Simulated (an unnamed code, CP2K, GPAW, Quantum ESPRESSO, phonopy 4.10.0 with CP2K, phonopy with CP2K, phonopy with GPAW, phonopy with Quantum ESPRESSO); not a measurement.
# Al3W (Pm-3m): modes at Γ in several programs, part 2 of 2

Is this structure of Al3W (Pm-3m) stable at the zone centre, and do the programs agree?

unnamed code; DFT PBE, scalar-relativistic, plane waves, PAW (first level; the others are named where they enter).

So far, highest optical zone-centre mode (no LO-TO term) (cm⁻¹): step 5 (reference phonons by linear response, PBE) 340; step 8 (from forces to phonons, Quantum ESPRESSO PBE (own cell)) 342; step 11 (force constants by phonopy, GPAW PBE) 342.

The structure was built from a prototype and need not be the compound's stable phase.

### Step 13. Displaced cells, CP2K PBE DZVP-MOLOPT-SR-GTH

Gaussian orbitals (DZVP-MOLOPT-SR-GTH) carry the states and a plane-wave grid the density; both limit the forces.

This step: DFT PBE, Gaussian and plane waves, DZVP-MOLOPT-SR-GTH basis, GTH pseudopotentials (CP2K 2026.2).

The input, forces.py:

```python
import os
import numpy as np
from ase.io import read, write
from ase.units import Rydberg
from ase.calculators.cp2k import CP2K
from glob import glob

INP = '''&FORCE_EVAL
 &DFT
  &XC
   &XC_FUNCTIONAL PBE
   &END
  &END
  &MGRID
   REL_CUTOFF 60
  &END
  &QS
   EPS_DEFAULT 1E-12
  &END
  &KPOINTS
   SCHEME MONKHORST-PACK 10 10 10
   GAMMA_CENTERED T
  &END
  &SCF
   EPS_SCF 2E-8
   SCF_GUESS ATOMIC
   ADDED_MOS 8
   &DIAGONALIZATION
   &END
   &MIXING
    METHOD BROYDEN_MIXING
    ALPHA 0.2
    NBUFFER 10
   &END
   &SMEAR
    METHOD FERMI_DIRAC
    ELECTRONIC_TEMPERATURE 1160
   &END
  &END
 &END
&END'''

def calculator(label):
    return CP2K(command='mpirun -n 2 cp2k.psmp -s', label=label, xc=None, basis_set='DZVP-MOLOPT-SR-GTH', basis_set_file='BASIS_MOLOPT',
                potential_file='GTH_POTENTIALS', pseudo_potential='GTH-PBE', cutoff=400 * Rydberg, max_scf=200,
                stress_tensor=False, print_level='MEDIUM', inp=INP)

forces = []
for name in sorted(glob('POSCAR-*')):
    atoms = read(name, format='vasp')
    atoms.calc = calculator(name.replace('POSCAR', 'disp'))
    forces.append(atoms.get_forces())
    print(name, 'energy', round(atoms.get_potential_energy(), 6), 'eV  largest force', round(float(abs(forces[-1]).max()), 5), 'eV/A', flush=True)
    atoms.calc.close()
np.save('forces.npy', np.array(forces))
```

The input, POSCAR:

```
W  Al
 1.0000000000000000
     3.9414865918087094    0.0000000000000000    0.0000000000000000
     0.0000000000000000    3.9414865918087094    0.0000000000000000
     0.0000000000000000    0.0000000000000000    3.9414865918087094
 W   Al 
   1   3
Direct
 -0.0000000000000000  0.0000000000000000 -0.0000000000000000
  0.0000000000000000  0.5000000000000000  0.5000000000000000
  0.5000000000000000 -0.0000000000000000  0.5000000000000000
  0.5000000000000000  0.5000000000000000  0.0000000000000000
```

The input, displace.py:

```python
import phonopy
from phonopy.interface.calculator import read_crystal_structure, write_supercells_with_displacements

cell, info = read_crystal_structure('POSCAR', interface_mode='vasp')
ph = phonopy.Phonopy(cell, supercell_matrix=[1, 1, 1], primitive_matrix='P')
ph.generate_displacements(distance=0.03)
write_supercells_with_displacements('vasp', ph.supercell, ph.supercells_with_displacements)
ph.save('phonopy_disp.yaml')
print(len(ph.supercells_with_displacements), 'displaced supercells of', len(ph.supercell), 'atoms')
```

Launch:

```
> python displace.py
> python forces.py
```

The largest force components lie between 0.14 and 0.22 eV/Å.

### Step 14. From forces to phonons, CP2K PBE DZVP-MOLOPT-SR-GTH

The input, phonons.py:

```python
import numpy as np
import phonopy

ph = phonopy.load('phonopy_disp.yaml', produce_fc=False, is_nac=False)
f = np.load('forces.npy')
ph.forces = f - f.mean(axis=1, keepdims=True)
ph.produce_force_constants()
ph.symmetrize_force_constants()
ph.run_qpoints([[0, 0, 0]])
print('THz', np.round(ph.qpoints.frequencies[0], 3))
ph.set_irreps([0, 0, 0], degeneracy_tolerance=0.05)
ph.show_irreps()
```

Launch:

```
> python phonons.py
```

Worked out from the results:

| Property | Result |
| --- | --- |
| highest optical zone-centre mode (no LO-TO term) | 333.3 cm⁻¹ |
| lowest optical zone-centre mode | 178.7 cm⁻¹ |

No LO-TO term; unit eigenvectors of the mass-weighted matrix. The modes at Γ (shares of kinetic energy by element, %):

```
mode  frequency (cm⁻¹)  symmetry  W %  Al %
   1               0.0       T1u   69    31
   2               0.0       T1u   69    31
   3               0.0       T1u   69    31
   4             178.7       T1u   29    71
   5             178.7       T1u   29    71
   6             178.7       T1u   29    71
   7             261.5       T2u    0   100
   8             261.5       T2u    0   100
   9             261.5       T2u    0   100
  10             333.3       T1u    2    98
  11             333.3       T1u    2    98
  12             333.3       T1u    2    98
```

The highest optical mode goes from 340 cm⁻¹ in the first level to 333 cm⁻¹ in the same cell.

### Step 15. Side by side: unnamed-code PBE and CP2K PBE DZVP-MOLOPT-SR-GTH 400

Numbers from this step:

| Property | Result |
| --- | --- |
| root-mean-square difference | 5.34 cm⁻¹ |
| largest difference | 6.8 cm⁻¹ |

Optical modes, paired by symmetry label. Frequencies side by side, by row:

```
q (reciprocal lattice)  mode  unnamed PBE (cm⁻¹)  CP2K PBE DZVP-MOLOPT-SR-GTH 400 (cm⁻¹)
                 0 0 0     4              181.3                                   178.7
                 0 0 0     5              181.3                                   178.7
                 0 0 0     6              181.3                                   178.7
                 0 0 0     7              267.2                                   261.5
                 0 0 0     8              267.2                                   261.5
                 0 0 0     9              267.2                                   261.5
                 0 0 0    10              340.1                                   333.3
                 0 0 0    11              340.1                                   333.3
                 0 0 0    12              340.1                                   333.3
```

The largest difference on the solved modes is 6.8 cm⁻¹, 2.0 % of the first level's highest frequency, on a mode that goes from 340 to 333 cm⁻¹.

### Step 16. All levels side by side

Results are set side by side.

Optical modes at the zone centre, no LO-TO term. Levels:

```
                                     level  volume (Å³/atom)  highest (cm⁻¹)  median (cm⁻¹)  lowest optical (cm⁻¹)  imaginary modes  CPU time (s)
                               unnamed PBE             15.31           340.1          267.2                  181.3                0          89.4
Quantum ESPRESSO PBE JTH PAW 40 (own cell)              15.3           341.5          268.8                  182.4                0             –
                              GPAW PBE 600             15.31           342.1          268.3                  182.4                0             –
           CP2K PBE DZVP-MOLOPT-SR-GTH 400             15.31           333.3          261.5                  178.7                0             –
```

The highest mode spans 333.3 to 342.1 cm⁻¹ over the rows.

### Step 17. What came out

| Property | Result |
| --- | --- |
| space group after relaxation | Pm-3m |
| volume per atom | 15.3 Å³ |
| highest and lowest optical mode, unnamed-code PBE | 340 and 181 cm⁻¹ |
| highest and lowest optical mode, Quantum ESPRESSO PBE JTH PAW 40 (own cell) | 342 and 182 cm⁻¹ |
| highest and lowest optical mode, GPAW PBE 600 | 342 and 182 cm⁻¹ |
| highest and lowest optical mode, CP2K PBE DZVP-MOLOPT-SR-GTH 400 | 333 and 179 cm⁻¹ |
| highest optical zone-centre mode (no LO-TO term) (first level) | 340.1 cm⁻¹ |

With unnamed-code PBE the optical modes of Al3W at the zone centre run from 181 to 340 cm⁻¹, so it is stable at Γ. In the first level's cell, GPAW PBE 600 misses unnamed-code PBE by 0.43 %, and CP2K PBE DZVP-MOLOPT-SR-GTH 400, the farthest, misses it by 1.6 % of its highest frequency (root mean square). Each in its own relaxed cell, Quantum ESPRESSO PBE JTH PAW 40 misses unnamed-code PBE by 0.40 % of its highest frequency (root mean square). Of the further levels Quantum ESPRESSO PBE JTH PAW 40 (own cell) and GPAW PBE 600 stand closest, 0.13 % apart by the same measure, nearer to each other than either is to the first; both take finite shifts, while the first is linear response. Where modes are paired by rank, a crossing of modes can hide larger changes than these shares show. No row of the table has an imaginary mode at the zone centre; other wavevectors were not solved. These are harmonic frequencies at zero temperature: anharmonic shifts and linewidths and thermal expansion are left out. Spin-orbit coupling is left out, which can matter for the heavy elements here. In a metal the frequencies hang on the k mesh and the smearing, most of all near Kohn anomalies. The runs are without spin polarisation, although the cell has an odd electron count or an open d or f shell, so a magnetic state was not tested. The structure is a hypothetical one, built on a prototype. The electrons are smeared by 0.0999611 and 0.1 eV in the forces, which acts like an electron temperature; in a metal or semimetal, modes can move by several per cent with it and with the k mesh.

[Host names and launcher messages were left out of these logs when they were recorded.]

[Logs are printed without paths, hosts, clocks, repeated set-up lines and the standing remarks that a program may print on its own settings, such as how far it seeks lower states.]

[Hosts, paths, dates, database ids (printed as entryN), source tags and the programs' standing remarks are cut or masked in the printed files.]

[This study's Quantum ESPRESSO runs used version 7.5.]
